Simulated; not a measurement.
# Simulated STM of V monolayer on Mg(0001), started ferromagnetic, part 3 of 3

What would an STM show on V monolayer on Mg(0001), started ferromagnetic at several biases?

Plane-wave DFT, PBE, built-in PAW (the session's first sound run).

So far, work function, upper face (eV): step 2 (relaxation) 3.98.

In doubt: warnings of the run leave room for a lower electronic state, so energies may not be the lowest and differences between runs may mislead.

### 3. Images and spectra (continued)

Level of this step: plane-wave DFT, PBE, built-in PAW; Tersoff-Hamann images.

Band density in the ca plane at fractional y = 0.000, with atoms of Mg and V within 0.2 Å of it.

Ten steps, logarithmic in the rise over the least value, from '0' (0.0 Å⁻³) to '9' (1.4 Å⁻³), each cell a mean:
```
11111111110110111111123589863100000000000000
11111111111001111111122456542100000000000000
11111111111111111111112233322100000000000000
11111111111111111111112222221100000000000000
11111111111111111111112222221100000000000000
11111111111111111111112233332100000000000000
11111111111001111111122456642100000000000000
11111111110110111111123589863100000000000000
11111111110110111111123689963100000000000000
11111111110001111111123578753100000000000000
11111111111111111111112344432100000000000000
11111111111111111111112222221100000000000000
11111111111111111111112222221100000000000000
11111111111111111111112222221100000000000000
11111111111111111111112344432100000000000000
11111111110001111111123577753100000000000000
11111111110110111111123689963100000000000000
```
Columns run along c (16.0 Å, from fractional 0.35 to 0.93 of the cell), rows up along a (6.4 Å). Atoms in or near the plane, at fractional coordinates: Mg at (0.50, 0.00), Mg at (0.50, 0.50), V at (0.68, 0.00), V at (0.68, 0.50).

By hand: a state at energy E under a flat barrier decays with κ = 0.512 √(barrier in eV) Å⁻¹. For the window at +0.2 V the mean barrier is 3.99 − (+0.10) = 3.89 eV, so κ = 1.01 Å⁻¹ for states at the zone centre; the fit gives 1.11 Å⁻¹. It is larger, as for states with momentum along the surface, which decay faster.

Over the biases and setpoints the corrugation runs from 0.0020 to 0.10 Å.

### 4. A changed input

A run with a changed input: it repeats the earlier run that gave the images with kpoints.mp_grid.grid from [12, 24, 1] to [3, 6, 1]; its output block differs too.

input.yaml

```yaml
crystal:
  lattice:
    - [6.42, 0.0, 0.0]
    - [1.605, 2.7799415461, 0.0]
    - [0.0, 0.0, 27.42608]
  atoms:
    - { symbol: Mg, position: [0.0, 0.0, 0.3099239848] }
    - { symbol: Mg, position: [0.5, 0.0, 0.3099239848] }
    - { symbol: Mg, position: [0.33333333, 0.66666667, 0.4049619924] }
    - { symbol: Mg, position: [0.83333333, 0.66666667, 0.4049619924] }
    - { symbol: Mg, position: [7.5e-09, -7.5e-09, 0.5013667398] }
    - { symbol: Mg, position: [0.5000000075, -7.5e-09, 0.5013667398] }
    - { symbol: Mg, position: [0.3333333574, 0.6666666426, 0.5980915416] }
    - { symbol: Mg, position: [0.8333333574, 0.6666666426, 0.5980915416] }
    - { symbol: V, position: [2.97e-08, -2.97e-08, 0.6812133861], spin: 3.0 }
    - { symbol: V, position: [0.5000000297, -2.97e-08, 0.6812133861], spin: 3.0 }
magnetization:
  spin_polarized: true
kpoints:
  mp_grid: { grid: [3, 6, 1] }
hamiltonian:
  xc: pbe
scf:
  occupations: { method: fermi_dirac, width: 0.05 }
  convergence: { dr2_threshold: 1.0e-09 }
  n_extra_bands: 22
efield:
  axis: 3
  dipole_correction: true
  ramp_position: 0.97
  ramp_width: 0.06
output:
  band_densities: [{ e_range: [-0.7, 0] }, { e_range: [0, 0.7] }]
  write_potential: true
  write_density: true
  volumetric_format: npy
```

The run is started by

```sh
> dft run input.yaml --threads 4 --pin off --max-ram 6144MiB --backend cpu --events-out ev --progress --plain --runs-dir out
```

Numbers of over 12 decimals in the logs are rounded to 6 here.

The program printed:

```text
[...]
Crystal: 10 atoms, lattice volume = 489.479 Å³
Basis set: ecut = 420 eV, 9599 PW (Γ)
Bands: 75, of which v1, the nominal top of the filled ones, is band 53 counted from 1 (52 counted from 0)
Symmetry: 4 space group operations
k-points: 8 of 18 (time reversal used)
[...]
Starting moments: Σ|m| = 6 μB on 2 of 10 sites
[...]
SCF iter   1: F=—  HF=-21210.695327 eV  |F-HF|=—  |Δ(HF+E_count)|=         —  Δρ=1.56e-2 (↑8.91e-3 ↓1.56e-2)  dr2=5.87e1  dr2_m=2.49e-1  M=5.154 μB ∫|m|=5.892 μB  β_m=1.00  ethr=3.10e-3  p=-0.000 e·Å  D=-6.13e-7 V/Å  ΔV_dip=0.00 eV  dr2_dipole=3.19e1  V_vac-E_F(+/−)=5.15/5.15 eV  ⟨swp⟩=10.7  Hψ=6393  notcnv=0  defer=53
[...]
SCF iter  16: F=-21209.952411 eV  HF=-21209.952411 eV  |F-HF|=7.28e-11  |Δ(HF+E_count)|=  9.82e-11  Δρ=7.34e-8 (↑7.34e-8 ↓3.69e-8)  dr2=6.41e-11  dr2_m=8.77e-12  M=6.161 μB ∫|m|=6.471 μB  ethr=1.00e-12  p=-0.026 e·Å  D=-9.74e-3 V/Å  ΔV_dip=0.27 eV  dr2_dipole=5.19e-12  V_vac-E_F(+/−)=4.12/3.85 eV  ⟨swp⟩=14.7  Hψ=5148  notcnv=0
SCF 1 converged in 16 iterations: F = -21209.952411 eV  dr2 = 6.41e-11
[...]
SCF converged after 16 iterations
Magnetization: 6.1613 μB (56.0806 up, 49.9194 down)
Absolute magnetization: 6.4723 μB (∫|ρ↑−ρ↓|, with the PAW one-centre terms)
[...]
Per-site moments (μB) at R_I (Å): [(0.00926037, 1.319268), (0.00926037, 1.319268), (0.016048, 1.319268), (0.016048, 1.319268), (-0.00413125, 1.324125), (-0.00413125, 1.324125), (-0.00966805, 1.211919), (-0.00966805, 1.211919), (2.494992, 1.211919), (2.494992, 1.211919)]
Free energy (F): -21209.952411 eV
[...]
Internal energy: -21209.841774 eV  (E = F + TS)
E sigma→0 (E₀):  -21209.897093 eV
Entropy (-TS):   -0.110637 eV (-11.064 meV/atom)
Fermi energy:    0.856353 eV
Dipole field:    D = -0.009736 V/Å  (p = -0.026336 e·Å, saw-weighted, corrected)
Work function:   Φ+ = 4.1161 eV   Φ− = 3.8490 eV
[...]
--- Band table (eV; the first three rows and the last of 16) ---
  k-point 0 ↑: bands = [... 49 lower, -0.4038, -0.1952, -0.0607, 0.3807, 0.4648, 0.4648, 0.5781, 0.8116, ... 18 higher]
  k-point 1 ↑: bands = [... 49 lower, -0.0699, 0.1237, 0.2045, 0.2048, 0.2574, 0.6026, 0.6889, 0.7488, ... 18 higher]
  k-point 2 ↑: bands = [... 49 lower, -0.0699, 0.0035, 0.2048, 0.2683, 0.6026, 0.6889, 0.9479, 1.1657, ... 18 higher]
  k-point 7 ↓: bands = [... 49 lower, 0.4366, 1.4675, 1.4675, 1.7540, 1.7540, 2.1684, 2.1684, 3.0205, ... 18 higher]
--- Band densities, each state counted as filled ---
  window                                       electrons  max residual (eV)  cut levels
  e_range: [-0.7, 0]                 4.500000 + 2.611111             1.6e-6           0
  e_range: [0, 0.7]                  3.666667 + 2.388889             4.1e-4           0
```

Elapsed: 26 s, on 4 threads of Arm Neoverse V1, shared host; peak memory 1.4 GiB; 1.7 min of CPU time.

| quantity | this run | earlier run | difference |
| --- | --- | --- | --- |
| work function, upper face (eV) | 4.116 | 3.988 | 0.13 |
| work function, lower face (eV) | 3.849 | 3.753 | 0.096 |
| dipole along the normal (e·Å) | -0.02634 | -0.02320 | -0.0031 |
| total moment (μB) | 6.161 | 6.680 | -0.52 |
| decay constant at -0.7 V (Å⁻¹) | 1.082 | 1.059 | 0.023 |
| corrugation at -0.7 V, setpoint from 3 Å (Å) | 0.02945 | 0.03199 | -0.0025 |
| corrugation at -0.7 V, setpoint from 3 Å, polarised tip (Å) | 0.01788 | 0.04375 | -0.026 |
| decay constant at +0.7 V (Å⁻¹) | 0.9818 | 0.9919 | -0.010 |
| corrugation at +0.7 V, setpoint from 3 Å (Å) | 0.1045 | 0.08760 | 0.017 |

What moves beyond 0.01 in its unit (for the dipole 0.5 % and 5e-5 e·Å, for corrugations under 0.1 Å a tenth of their size): dipole along the normal (-0.00314 e·Å), total moment (-0.518 μB), work function, upper face (+0.128 eV), work function, lower face (+0.0963 eV) and corrugation at -0.7 V, setpoint from 3 Å, polarised tip (-0.0259 Å), among others.

The change shows in the results, which are not taken further.

### 5. What came out

| Item | Value |
| --- | --- |
| work function | 3.99 eV |
| filled states, sample bias -0.2 V, setpoint the mean density at 3 Å | corrugation 0.10 Å, highest over V |
| filled states, sample bias -0.2 V, setpoint the mean density at 5 Å | corrugation 0.021 Å, highest over V |
| filled states, sample bias -0.7 V, setpoint the mean density at 3 Å | corrugation 0.032 Å, highest over V |
| filled states, sample bias -0.7 V, setpoint the mean density at 5 Å | corrugation 0.0021 Å, too flat to name a site |
| filled states, sample bias -1.5 V, setpoint the mean density at 3 Å | corrugation 0.0077 Å, too flat to name a site |
| filled states, sample bias -1.5 V, setpoint the mean density at 5 Å | corrugation 0.0049 Å, too flat to name a site |
| empty states, sample bias +0.2 V, setpoint the mean density at 3 Å | corrugation 0.094 Å, highest over V |
| empty states, sample bias +0.2 V, setpoint the mean density at 5 Å | corrugation 0.022 Å, highest over V |
| empty states, sample bias +0.7 V, setpoint the mean density at 3 Å | corrugation 0.088 Å, highest over V |
| empty states, sample bias +0.7 V, setpoint the mean density at 5 Å | corrugation 0.012 Å, highest over V |
| empty states, sample bias +1.5 V, setpoint the mean density at 3 Å | corrugation 0.023 Å, highest over V |
| empty states, sample bias +1.5 V, setpoint the mean density at 5 Å | corrugation 0.0020 Å, too flat to name a site |

The bright spots lie over V in the filled states and over V in the empty states, with corrugations from 0.0020 to 0.10 Å. Between 3 and 5 Å the density falls as exp(−2κz) with κ from 0.89 to 1.12 Å⁻¹, so the current drops by a factor of 5.9 to 9.3 per ångström. A spin-polarised tip changes the corrugation; over all biases run the largest change is from 0.094 to 0.20 Å. The Tersoff-Hamann model takes an s-wave tip and leaves out forces between tip and sample. The in-plane cell was held at the value typed in, not relaxed. The program found another magnetic order that lies lower in at least one run, so the order shown is not the ground state. The program flags that a lower electronic or magnetic state may exist in some of these runs, so differences between them are in doubt.

[Logs are printed without paths, hosts, clocks, repeated set-up lines and the standing remarks that a program may print on its own settings, such as how far it seeks lower states.]

[Hosts, paths, dates, database ids (printed as entryN), source tags and the programs' standing remarks are cut or masked in the printed files.]
